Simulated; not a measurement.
## ScAs (model cell, started as wurtzite): from the cell to its phonons

How does ScAs (model cell, started as wurtzite) vibrate, and is this structure a minimum?

Main program and level: unnamed code; DFT PBEsol, scalar-relativistic, plane waves, norm-conserving pseudopotentials.

The structure was built from a prototype and need not be the compound's stable phase.

## Step 1: Starting point

It takes space group P6_3mc (No. 186, hexagonal). Conventional cell: a = 4.290 Å, b = 4.290 Å, c = 7.006 Å, α = 90.00°, β = 90.00°, γ = 120.00°. Sc has 4 As at 2.63 Å nearest. As has 4 Sc at 2.63 Å nearest. Farther neighbours are not listed.

Structure file:

```cif
data_structure
_symmetry_space_group_name_H-M 'P6_3mc'
_symmetry_Int_Tables_number 186
_cell_length_a 4.2904
_cell_length_b 4.2904
_cell_length_c 7.0062
_cell_angle_alpha 90.000
_cell_angle_beta 90.000
_cell_angle_gamma 120.000
_cell_volume 111.69
loop_
_atom_site_label
_atom_site_type_symbol
_atom_site_symmetry_multiplicity
_atom_site_Wyckoff_symbol
_atom_site_fract_x
_atom_site_fract_y
_atom_site_fract_z
_atom_site_occupancy
Sc1 Sc 2 b 0.33333 0.66667 0.00000 1
As1 As 2 b 0.33333 0.66667 0.37500 1
```

## Step 2: Relaxation, k-mesh 6×6×4, smearing width 0.02 eV

Harmonic phonons are second derivatives at a point where the forces vanish, and they are wanted at zero stress, so atoms and cell are relaxed first.

Contents of input.yaml:

```yaml
crystal:
  lattice:
    - [4.29036, 0.0, 0.0]
    - [-2.14518, 3.71556, 0.0]
    - [0.0, 0.0, 7.00616]
  atoms:
    - { symbol: Sc, position: [0.333333, 0.666667, 0.0] }
    - { symbol: Sc, position: [0.666667, 0.333333, 0.5] }
    - { symbol: As, position: [0.333333, 0.666667, 0.375] }
    - { symbol: As, position: [0.666667, 0.333333, 0.875] }
kpoints:
  mp_grid: { grid: [6, 6, 4] }
hamiltonian:
  xc: pbesol
  pseudopotentials: { kind: nc }
scf:
  occupations: { method: gaussian, width: 0.02 }
output:
  forces: true
  stress: true
  eigenvalues: true
  write_density: true
  write_potential: true
  elf: true
  volumetric_format: npy
relax:
  adjacent_minimum: "off"
  f_tol: 0.005
  max_steps: 80
  cell: { stress_tol: 0.05 }
```

On the command line:

```console
> dft run input.yaml --threads 4 --pin off --max-ram 10240MiB --backend cpu --events-out ev --progress --plain --runs-dir out
```

Numbers of over 12 decimals in the logs are rounded to 6 here.

Log:

```text
Warning: the atoms were moved onto the symmetric positions of the space group found under crystal.symmetry.tolerance 1.0e-5 (fractional; no operation is sought that the atoms, as they stand in a round, miss by more than twice it, and no atom is moved by as much as it), and the run uses the moved positions. Before a round's move an operation carried an atom to 4.29e-6 Å from where it should land, the largest such dist [...]
Engine: dft, aarch64-unknown-linux-gnu
Pseudopotentials: kind: nc
Pseudopotential: Sc, nc, valence charge 11, recommended cutoff 1061.244064 eV (normal), Sc.nc.paw (PseudoDojo's, or run here from an input of PseudoDojo's: the run reads no file of this project's for it)
Pseudopotential: As, nc, valence charge 15, recommended cutoff 1142.878222 eV (normal), As.nc.paw (PseudoDojo's, or run here from an input of PseudoDojo's: the run reads no file of this project's for it)
Functional definition: PBEsol
  exchange = pbesol_x
  correlation = pbesol_c
Crystal: 4 atoms, lattice volume = 111.686 Å³
Basis set: ecut = 1142.878222 eV, 9885 PW (Γ), exchange–correlation on 96×96×160 points (8 copies of the dense FFT grid, shifted against one another)
Bands: 32, of which v1, the nominal top of the filled ones, is band 26 counted from 1 (25 counted from 0)
Symmetry: 12 space group operations
Space group: P63mc (ITA 186), of the structure as read, at distance tolerance 4.8e-5 Å
k-points: 21 of 144 (time reversal used)
Non-local potential: Sc, projectors of the file, l = 0: 2, l = 1: 2, l = 2: 2
Non-local potential: As, projectors of the file, l = 0: 2, l = 1: 2, l = 2: 2
Initial density: superposition of atomic densities (chi_scale 0.1, normalization cell, long waves kept (reshape's long-wave potential 0.00 eV rms))
Initial wavefunctions: pseudopotential atomic-orbital guess
Functional: x = pbesol(κ = 0.804, μ = 0.123457), c = pbesol(β = 0.046)
SCF iter   1: F=—  HF=-8399.185941 eV  |F-HF|=—  |Δ(HF+E_count)|=         —  Δρ=4.66e-2  dr2=2.01e0  ethr=3.10e-3  ⟨swp⟩=6.7  Hψ=2692  notcnv=0
preconditioner: auto → Resta (q_TF=auto, 2.402 Å⁻¹)  ε∞=8.1  [insulator: Δε(μ)=1.463 eV  Ē_g=5.272 eV  σ=0.020 eV  W_gap=1.00  n_scr=22 (ndim 8)  ℏωp=14.1 eV  f_vac=0.000  D(μ)=0.00/eV (n_scr^D=0)  ε∞_Penn≈8.1]
SCF iter   2: F=—  HF=-8398.738205 eV  |F-HF|=—  |Δ(HF+E_count)|=   4.48e-1  Δρ=2.25e-2  dr2=5.19e-1  ethr=3.10e-3  ⟨swp⟩=3.5  Hψ=1161  notcnv=0  defer=30
SCF iter   3: F=—  HF=-8398.639302 eV  |F-HF|=—  |Δ(HF+E_count)|=   9.89e-2  Δρ=8.38e-3  dr2=9.89e-2  ethr=9.98e-4  ⟨swp⟩=2.4  Hψ=1159  notcnv=0  defer=30
SCF iter   4: F=—  HF=-8398.626617 eV  |F-HF|=—  |Δ(HF+E_count)|=   1.27e-2  Δρ=1.96e-3  dr2=7.21e-3  ethr=1.90e-4  ⟨swp⟩=2.9  Hψ=919  notcnv=0  defer=30
SCF iter   5: F=—  HF=-8398.628293 eV  |F-HF|=—  |Δ(HF+E_count)|=   1.68e-3  Δρ=7.46e-4  dr2=7.06e-4  ethr=1.39e-5  ⟨swp⟩=2.0  Hψ=1025  notcnv=0  defer=30
SCF iter   6: F=—  HF=-8398.628836 eV  |F-HF|=—  |Δ(HF+E_count)|=   5.43e-4  Δρ=2.95e-4  dr2=5.57e-5  ethr=1.36e-6  ⟨swp⟩=2.0  Hψ=1064  notcnv=0  defer=30
SCF iter   7: F=—  HF=-8398.629161 eV  |F-HF|=—  |Δ(HF+E_count)|=   3.25e-4  Δρ=5.96e-5  dr2=4.18e-6  ethr=1.07e-7  ⟨swp⟩=2.0  Hψ=1218  notcnv=0  defer=30
SCF iter   8: F=—  HF=-8398.629165 eV  |F-HF|=—  |Δ(HF+E_count)|=   4.33e-6  Δρ=2.02e-5  dr2=3.07e-7  ethr=8.04e-9  ⟨swp⟩=2.0  Hψ=884  notcnv=0  defer=30
SCF iter   9: F=-8398.629165 eV  HF=-8398.629165 eV  |F-HF|=1.27e-9  |Δ(HF+E_count)|=   7.79e-8  Δρ=3.80e-6  dr2=1.07e-8  ethr=1.92e-10  ⟨swp⟩=17.3  Hψ=5570  notcnv=0
SCF 1 converged in 9 iterations: F = -8398.629165 eV  dr2 = 1.07e-8
relax step   1: F+E_penalty+E_count = -8398.62916533 eV  Δ(F+E_penalty+E_count) = +0.000e0 eV  max|allowed force component| = 1.548e-1 eV/Å  Δτ_max = 0.0000 Å  P = -1.116 GPa  Ω = 111.686 Å³  (9 SCF iters, dr2 threshold 1.00e-7 eV, accepted)
Crystal: 4 atoms, lattice volume = 108.440 Å³
Basis set: ecut = 1142.878222 eV, 9523 PW (Γ), exchange–correlation on 96×96×160 points (8 copies of the dense FFT grid, shifted against one another)
Initial density: handed on by an earlier stage of this run
Initial wavefunctions: those handed on with the density
iter 1 solved again at ethr=4.52e-5 eV; its pass at ethr=3.10e-3 eV (dr2=2.35e-2 eV) is discarded
SCF iter   1: F=—  HF=-8398.722237 eV  |F-HF|=—  |Δ(HF+E_count)|=         —  Δρ=8.03e-3  dr2=2.27e-2  ethr=4.52e-5  ⟨swp⟩=2.6  Hψ=4976  notcnv=0
preconditioner: auto → Resta (q_TF=auto, 2.414 Å⁻¹)  ε∞=7.2  [insulator: Δε(μ)=1.622 eV  Ē_g=5.725 eV  σ=0.020 eV  W_gap=1.00  n_scr=22 (ndim 8)  ℏωp=14.3 eV  f_vac=0.046  D(μ)=0.00/eV (n_scr^D=0)  ε∞_Penn≈7.2]
SCF iter   2: F=—  HF=-8398.718191 eV  |F-HF|=—  |Δ(HF+E_count)|=   4.05e-3  Δρ=3.91e-3  dr2=4.31e-3  ethr=4.36e-5  ⟨swp⟩=3.9  Hψ=1346  notcnv=0
SCF iter   3: F=—  HF=-8398.718239 eV  |F-HF|=—  |Δ(HF+E_count)|=   4.72e-5  Δρ=7.94e-4  dr2=4.50e-4  ethr=8.29e-6  ⟨swp⟩=2.5  Hψ=1194  notcnv=0
SCF iter   4: F=—  HF=-8398.718325 eV  |F-HF|=—  |Δ(HF+E_count)|=   8.63e-5  Δρ=2.18e-4  dr2=7.59e-5  ethr=8.66e-7  ⟨swp⟩=2.0  Hψ=792  notcnv=0
SCF iter   5: F=—  HF=-8398.718560 eV  |F-HF|=—  |Δ(HF+E_count)|=   2.35e-4  Δρ=7.66e-5  dr2=6.71e-6  ethr=1.46e-7  ⟨swp⟩=2.0  Hψ=1218  notcnv=0
SCF iter   6: F=-8398.718561 eV  HF=-8398.718561 eV  |F-HF|=1.85e-7  |Δ(HF+E_count)|=   6.66e-7  Δρ=1.33e-5  dr2=1.97e-7  ethr=7.69e-10  ⟨swp⟩=10.6  Hψ=5901  notcnv=0
SCF 2 converged in 6 iterations: F = -8398.718561 eV  dr2 = 1.97e-7
relax step   2: F+E_penalty+E_count = -8398.71856098 eV  Δ(F+E_penalty+E_count) = -8.940e-2 eV  max|allowed force component| = 1.885e-1 eV/Å  Δτ_max = 0.0479 Å  P = +0.186 GPa  Ω = 108.440 Å³  energy of the carried Pulay correction = +1.327e-4 eV  (6 SCF iters, dr2 threshold 4.00e-7 eV, accepted)
Crystal: 4 atoms, lattice volume = 107.368 Å³
Basis set: ecut = 1142.878222 eV, 9407 PW (Γ), exchange–correlation on 96×96×160 points (8 copies of the dense FFT grid, shifted against one another)
iter 1 solved again at ethr=9.05e-5 eV; its pass at ethr=3.10e-3 eV (dr2=4.71e-2 eV) is discarded
SCF iter   1: F=—  HF=-8398.900553 eV  |F-HF|=—  |Δ(HF+E_count)|=         —  Δρ=1.16e-2  dr2=4.51e-2  ethr=9.05e-5  ⟨swp⟩=2.4  Hψ=4723  notcnv=0
preconditioner: auto → Resta (q_TF=auto, 2.418 Å⁻¹)  ε∞=7.1  [insulator: Δε(μ)=1.586 eV  Ē_g=5.787 eV  σ=0.020 eV  W_gap=1.00  n_scr=22 (ndim 8)  ℏωp=14.3 eV  f_vac=0.056  D(μ)=0.00/eV (n_scr^D=0)  ε∞_Penn≈7.1]
SCF iter   2: F=—  HF=-8398.892368 eV  |F-HF|=—  |Δ(HF+E_count)|=   8.19e-3  Δρ=5.67e-3  dr2=9.22e-3  ethr=8.68e-5  ⟨swp⟩=2.1  Hψ=1304  notcnv=0
SCF iter   3: F=—  HF=-8398.892090 eV  |F-HF|=—  |Δ(HF+E_count)|=   2.78e-4  Δρ=9.79e-4  dr2=6.93e-4  ethr=1.77e-5  ⟨swp⟩=2.9  Hψ=1239  notcnv=0
SCF iter   4: F=—  HF=-8398.892241 eV  |F-HF|=—  |Δ(HF+E_count)|=   1.52e-4  Δρ=2.82e-4  dr2=1.24e-4  ethr=1.33e-6  ⟨swp⟩=2.0  Hψ=1074  notcnv=0
SCF iter   5: F=—  HF=-8398.892433 eV  |F-HF|=—  |Δ(HF+E_count)|=   1.92e-4  Δρ=1.04e-4  dr2=1.35e-5  ethr=2.39e-7  ⟨swp⟩=2.0  Hψ=958  notcnv=0
SCF iter   6: F=-8398.892436 eV  HF=-8398.892436 eV  |F-HF|=3.48e-7  |Δ(HF+E_count)|=   2.67e-6  Δρ=1.96e-5  dr2=3.99e-7  ethr=7.69e-10  ⟨swp⟩=11.2  Hψ=6063  notcnv=0
SCF 3 converged in 6 iterations: F = -8398.892436 eV  dr2 = 3.99e-7
relax step   3: F+E_penalty+E_count = -8398.89243611 eV  Δ(F+E_penalty+E_count) = -1.739e-1 eV  max|allowed force component| = 3.283e-1 eV/Å  Δτ_max = 0.0754 Å  P = -0.621 GPa  Ω = 107.368 Å³  energy of the carried Pulay correction = +1.774e-4 eV  (6 SCF iters, dr2 threshold 4.00e-7 eV, accepted)
[... from here on, the SCF cycles and remarks between the steps are left out ...]
relax step   4: F+E_penalty+E_count = -8399.16931539 eV  Δ(F+E_penalty+E_count) = -2.769e-1 eV  max|allowed force component| = 4.967e-1 eV/Å  Δτ_max = 0.0840 Å  P = -1.674 GPa  Ω = 105.333 Å³  energy of the carried Pulay correction = +2.634e-4 eV  (7 SCF iters, dr2 threshold 4.00e-7 eV, accepted)
relax step   5: F+E_penalty+E_count = -8399.57087302 eV  Δ(F+E_penalty+E_count) = -4.016e-1 eV  max|allowed force component| = 4.262e-1 eV/Å  Δτ_max = 0.1150 Å  P = -2.526 GPa  Ω = 102.230 Å³  energy of the carried Pulay correction = +3.978e-4 eV  (6 SCF iters, dr2 threshold 4.00e-7 eV, accepted)
relax step   6: F+E_penalty+E_count = -8399.81848445 eV  Δ(F+E_penalty+E_count) = -2.476e-1 eV  max|allowed force component| = 1.746e-1 eV/Å  Δτ_max = 0.0897 Å  P = -0.545 GPa  Ω = 97.817 Å³  energy of the carried Pulay correction = +5.958e-4 eV  (6 SCF iters, dr2 threshold 4.00e-7 eV, accepted)
relax step   7: F+E_penalty+E_count = -8399.82705267 eV  Δ(F+E_penalty+E_count) = -8.568e-3 eV  max|allowed force component| = 3.010e-3 eV/Å  Δτ_max = 0.0255 Å  P = +0.214 GPa  Ω = 96.817 Å³  energy of the carried Pulay correction = +6.418e-4 eV  (5 SCF iters, dr2 threshold 4.00e-7 eV, accepted)
relax step   8: F+E_penalty+E_count = -8399.82776259 eV  Δ(F+E_penalty+E_count) = -7.099e-4 eV  max|allowed force component| = 1.355e-4 eV/Å  Δτ_max = 0.0005 Å  P = -0.022 GPa  Ω = 97.107 Å³  energy of the carried Pulay correction = +6.284e-4 eV  (4 SCF iters, dr2 threshold 4.00e-7 eV, accepted)
relax step   9: F+E_penalty+E_count = -8399.82777602 eV  Δ(F+E_penalty+E_count) = -1.343e-5 eV  max|allowed force component| = 3.308e-6 eV/Å  Δτ_max = 0.0000 Å  P = +0.005 GPa  Ω = 97.076 Å³  energy of the carried Pulay correction = +6.299e-4 eV  (4 SCF iters, dr2 threshold 1.88e-8 eV, accepted)
relax step  10: F+E_penalty+E_count = -8399.83937198 eV  Δ(F+E_penalty+E_count) = -1.160e-2 eV  max|allowed force component| = 3.719e-6 eV/Å  Δτ_max = 0.0000 Å  P = +0.444 GPa  Ω = 97.076 Å³  stress off target by 6.52e-1 GPa  SCF on the basis re-selected at this cell (its energy is not comparable with the rows above)  (5 SCF iters)
relax step  11: F+E_penalty+E_count = -8399.84075846 eV  Δ(F+E_penalty+E_count) = -1.386e-3 eV  max|allowed force component| = 1.524e-4 eV/Å  Δτ_max = 0.0000 Å  P = +0.053 GPa  Ω = 97.649 Å³  energy of the carried Pulay correction = -2.676e-5 eV  (4 SCF iters, dr2 threshold 4.00e-7 eV, accepted)
relax step  12: F+E_penalty+E_count = -8399.84078552 eV  Δ(F+E_penalty+E_count) = -2.706e-5 eV  max|allowed force component| = 1.988e-5 eV/Å  Δτ_max = 0.0000 Å  P = +0.004 GPa  Ω = 97.725 Å³  energy of the carried Pulay correction = -3.030e-5 eV  (4 SCF iters, dr2 threshold 2.06e-8 eV, accepted)
iter 1 solved again at ethr=4.63e-7 eV; its pass at ethr=3.10e-3 eV (dr2=2.41e-4 eV) is discarded
SCF iter   1: F=—  HF=-8399.840948 eV  |F-HF|=—  |Δ(HF+E_count)|=         —  Δρ=8.09e-6  dr2=1.07e-8  ethr=4.63e-7  ⟨swp⟩=3.6  Hψ=4644  notcnv=0
eigensolver tolerance schedule: the retry pair's looser diagonalisation over-reported the residual by 22442.09 of it (diagonalisation noise at an unbounded share of the residual, at the tolerance the schedule requests for it); recorded, not acted on — ethr = c·dr2/N_el stays at c = 1.0e-1
preconditioner: auto → LDOS  [insulator: Δε(μ)=0.239 eV  Ē_g=6.230 eV  σ=0.020 eV  W_gap=0.83  n_scr=22 (ndim 8)  ℏωp=15.0 eV  f_vac=0.078  D(μ)=1.48/eV (n_scr^D=8)  ε∞_Penn≈6.8  β→1.0]
SCF iter   2: F=—  HF=-8399.840818 eV  |F-HF|=—  |Δ(HF+E_count)|=   1.30e-4  Δρ=2.64e-6  dr2=4.58e-9  ethr=2.06e-11  ⟨swp⟩=4.4  Hψ=1994  notcnv=0
SCF iter   3: F=—  HF=-8399.840818 eV  |F-HF|=—  |Δ(HF+E_count)|=  9.24e-10  Δρ=9.96e-7  dr2=4.99e-10  ethr=8.82e-12  ⟨swp⟩=2.0  Hψ=776  notcnv=0
SCF iter   4: F=-8399.840818 eV  HF=-8399.840818 eV  |F-HF|=3.64e-12  |Δ(HF+E_count)|=  6.55e-11  Δρ=1.90e-7  dr2=1.74e-11  ethr=1.00e-12  ⟨swp⟩=6.3  Hψ=4085  notcnv=0
SCF 13 converged in 4 iterations: F = -8399.840818 eV  dr2 = 1.74e-11
relax step  13: F+E_penalty+E_count = -8399.84081790 eV  Δ(F+E_penalty+E_count) = -3.238e-5 eV  max|allowed force component| = 2.046e-5 eV/Å  Δτ_max = 0.0000 Å  P = +0.007 GPa  Ω = 97.725 Å³  stress off target by 1.05e-2 GPa  SCF on the basis re-selected at this cell (its energy is not comparable with the rows above)  (4 SCF iters)
basis re-selected at this cell: Δ(F+E_penalty+E_count) = -3.238e-5 eV, ΔP = +0.002 GPa vs the last step (what re-selecting the basis moved, of the pressure what is left beyond the Pulay correction that the steps carried, after the strain that the cell walked since its last selection, with what the two solves' SCF thresholds leave and, on support functions, any second-order correction that the steps lacked; it is no m [...]
SCF converged after 4 iterations
Free energy (F): -8399.840818 eV
Harris-Foulkes:  -8399.840818 eV  (|F-HF|=3.64e-12)
Internal energy: -8399.840523 eV  (E = F + TS)
E sigma→0 (E₀):  -8399.840670 eV
Entropy (-TS):   -0.000295 eV (-0.074 meV/atom)
Fermi energy:    8.513618 eV
--- Per-component energies (eV) ---
  E_band       = -846.422535
  E_kinetic    = 5104.475372
  E_local      = -7079.620537  (includes V_loc(G=0)·N_el)
  E_nonlocal   = -2712.511587
  E_hartree    = 2579.330129
  E_xc         = -1718.120556
  E_vxc        = -1317.426081  (∫ρ·V_xc dr)
  E_ewald      = -4573.393344
  E_smearing   = -0.000295  (= −TS)
  E_closure    = 0.000000  (closes the sum)
  Σ components = -8399.840818   (vs F -8399.840818, Δ=0.00e0)
--- Forces (eV/Å), atoms counted from 1 ---
  atom   1  Sc    -0.00000000     0.00000000    -0.00002053
  atom   2  Sc    -0.00000000    -0.00000000    -0.00002053
  atom   3  As     0.00000000     0.00000000     0.00002040
  atom   4  As     0.00000000    -0.00000000     0.00002040
  max |Σ_I F_I| component: 2.53e-7 eV/Å
--- Stress (GPa, compression-positive) ---
        0.010519       0.000000      -0.000000
        0.000000       0.010519      -0.000000
       -0.000000      -0.000000      -0.000368
  P = ⅓ Tr σ = 0.0069 GPa (0.069 kbar)
--- Band table (eV; the first three rows and the last of 21) ---
  k-point 0: bands = [... 22 lower, 6.2908, 6.9014, 6.9014, 9.4439, 9.4439, 9.6057, 9.9683, 11.0427, ... 2 higher]
  k-point 1: bands = [... 22 lower, 6.2814, 6.6645, 6.6645, 7.5828, 9.9533, 9.9533, 10.6277, 11.1540, ... 2 higher]
  k-point 2: bands = [... 22 lower, 6.3695, 6.3695, 6.3695, 6.3695, 10.8304, 10.8304, 10.8304, 10.8304, ... 2 higher]
  k-point 20: bands = [... 22 lower, 6.1246, 6.1246, 7.2719, 7.2719, 9.6386, 9.6386, 11.0222, 11.0222, ... 2 higher]
--- Relaxed structure (11 steps of the walk, 11 accepted, 2 SCFs on fresh bases) ---
  F+E_penalty+E_count = -8399.84081790 eV   max|allowed force component| = 2.046e-5 eV/Å   (the final SCF, on the basis selected at the relaxed cell)
  cell:  # Å, volume = 97.7246 Å³
    - [4.599344, 0, -1.0621932887471974e-16]
    - [-2.299672, 3.983149, 5.310966443735987e-17]
    - [-1.7345623407730724e-16, 0, 5.334350]
  atoms:
    - { symbol: Sc, position: [0.333333, 0.666667, -0.062500] }
    - { symbol: Sc, position: [0.666667, 0.333333, 0.437500] }
    - { symbol: As, position: [0.333333, 0.666667, 0.437500] }
    - { symbol: As, position: [0.666667, 0.333333, 0.937500] }
```

Run time: 96 s. Hardware: 4 threads of Arm Neoverse V1, shared host; peak memory 0.8 GiB.

Relaxation path:

| step | energy less that of the first step (eV) | largest force component (eV/Å) | pressure (GPa) | volume (Å³) |
| --- | --- | --- | --- | --- |
| 1 | 0.0000 | 0.1548 | -1.12 | 111.69 |
| 2 | -0.0894 | 0.1885 | 0.19 | 108.44 |
| 3 | -0.2633 | 0.3283 | -0.62 | 107.37 |
| 4 | -0.5401 | 0.4967 | -1.67 | 105.33 |
| 5 | -0.9417 | 0.4262 | -2.53 | 102.23 |
| 6 | -1.1893 | 0.1746 | -0.55 | 97.82 |
| 7 | -1.1979 | 0.0030 | 0.21 | 96.82 |
| 8 | -1.1986 | 0.0001 | -0.02 | 97.11 |
| 9 | -1.1986 | 0.0000 | 0.00 | 97.08 |
| 10* | -1.2102 | 0.0000 | 0.44 | 97.08 |
| 11 | -1.2116 | 0.0002 | 0.05 | 97.65 |
| 12 | -1.2116 | 0.0000 | 0.00 | 97.72 |
| 13* | -1.2117 | 0.0000 | 0.01 | 97.72 |

Relaxation steps marked * repeat the geometry before them on a plane-wave basis chosen anew for their cell, so energy and pressure can jump there.

The run keeps the 12 symmetry operations that it works with, so distortions that break them were not tested.

| cell as run | before | after | change |
| --- | --- | --- | --- |
| a (Å) | 4.290 | 4.599 | +7.2 % |
| b (Å) | 4.290 | 4.599 | +7.2 % |
| c (Å) | 7.006 | 5.334 | -23.9 % |
| volume (Å³/atom) | 27.92 | 24.43 | -12.5 % |

The atoms that moved most (Å, as changes of fractional coordinates times the final cell):

| atom | dx | dy | dz | length |
| --- | --- | --- | --- | --- |
| As4 | 0.000 | 0.000 | 0.333 | 0.333 |
| Sc1 | 0.000 | 0.000 | -0.333 | 0.333 |
| Sc2 | 0.000 | 0.000 | -0.333 | 0.333 |
| As3 | 0.000 | 0.000 | 0.333 | 0.333 |

The relaxed structure:

```xyz
4
Lattice="4.5993 0.0000 0.0000 -2.2997 3.9831 0.0000 0.0000 0.0000 5.3344" Properties=species:S:1:pos:R:3 pbc="T T T"
Sc    0.0000    2.6554   -0.3334
Sc    2.2997    1.3277    2.3338
As    0.0000    2.6554    2.3338
As    2.2997    1.3277    5.0010
```

This step gave:

| Property | Result |
| --- | --- |
| pressure | 0.006890 GPa |
| volume per atom | 24.43 Å³ |
| gap on the k-mesh | 0 eV |

ELF in the ac plane at fractional y = 0.333, with atoms of Sc and As within 0.2 Å of it. It is the smooth field of the valence electrons, not physical close to the nuclei.

Ten even steps from '0' (0.03) to '9' (0.83), each cell a mean:
```
40003773402368
40002773424368
30002685232487
20002478766875
21212245666543
24443211222111
46765201687201
67876216989721
68887328826931
68886227968931
57775203899401
35554200243101
22322223343332
21001467877875
30002687433687
30002784344378
```
Columns run along a (4.6 Å), rows up along c (5.3 Å). Atoms in or near the plane, at fractional coordinates: Sc at (0.67, 0.44), As at (0.67, 0.94).

Electrostatic potential energy in the ac plane at fractional y = 0.333, with atoms of Sc and As within 0.2 Å of it. With pseudopotentials it is smooth inside the atoms' cores, unlike the true potential.

Values in eV, 16 rows by 14 columns, each cell a mean:
```
  9   8   7   7   8   8   1 -21 -52 -71 -60 -28  -3   7
  9   8   7   8   9   9   3 -16 -44 -60 -50 -23  -1   8
 10   9   9   9  10  10   7  -3 -22 -31 -26  -8   5   9
 11  11  10  10  11  11  10   6   1  -3  -1   5   9  11
 12  12  11  11  12  11  10   9   6   5   6   8  10  11
 12  12  12  12  12  11   9   6   3   1   2   5   8  10
 11  11  11  11  11   9   6  -1 -12 -21 -16  -3   4   9
 10  10  10  10  10   8   2 -14 -53 -69 -61 -22  -1   7
  9  10  10  10   9   7  -1 -25 -73 -74 -74 -40  -5   6
  9  10  10  10  10   7   0 -20 -66 -74 -73 -31  -3   6
 10  11  11  11  11   9   4  -5 -25 -40 -31  -9   2   8
 11  12  12  12  11  10   8   4  -2  -5  -3   2   7  10
 12  12  12  12  12  11  10   8   6   5   6   8  10  11
 11  11  11  11  11  11  10   8   4   2   3   7  10  11
 10  10   9  10  10  10   8   2 -11 -18 -14  -1   7  10
  9   8   8   8   9   9   4 -11 -35 -47 -40 -17   2   8
```
Columns run along a (4.6 Å; values clipped at the 3rd and 97th percentile), rows up along c (5.3 Å). Atoms in or near the plane, at fractional coordinates: Sc at (0.67, 0.44), As at (0.67, 0.94).

Valence density in the ac plane at fractional y = 0.333, with atoms of Sc and As within 0.2 Å of it. It is the smooth field of the valence electrons, not physical close to the nuclei.

Ten steps, logarithmic in the rise over the least value, from '_' (0 e/Å³) to '@' (12 e/Å³), each cell a mean:
```
________..::--**@@%%@@##--::
..________..--++@@@@@@**--::
__________..::--**%%##==::..
____________..::------::::..
____________....::::::....__
______________..::::::..____
____....____..::==++++--..__
............::==##%%%%++::..
............::**%%##%%##--..
............::++%%%%%%**--..
__........__..--**##**==..__
______________..--==--::..__
______________..::::::....__
____________..::------::....
__________..::--==++++--::..
..________..::==%%@@@@++--::
```
Columns run along a (4.6 Å), rows up along c (5.3 Å). Atoms in or near the plane, at fractional coordinates: Sc at (0.67, 0.44), As at (0.67, 0.94).

In this step the volume went from 27.92 to 24.43 Å³/atom.

[end of part 1 of 2]

[Logs are printed without paths, hosts, clocks, repeated set-up lines and the standing remarks that a program may print on its own settings, such as how far it seeks lower states.]

[Hosts, paths, dates, database ids (printed as entryN), source tags and the programs' standing remarks are cut or masked in the printed files.]
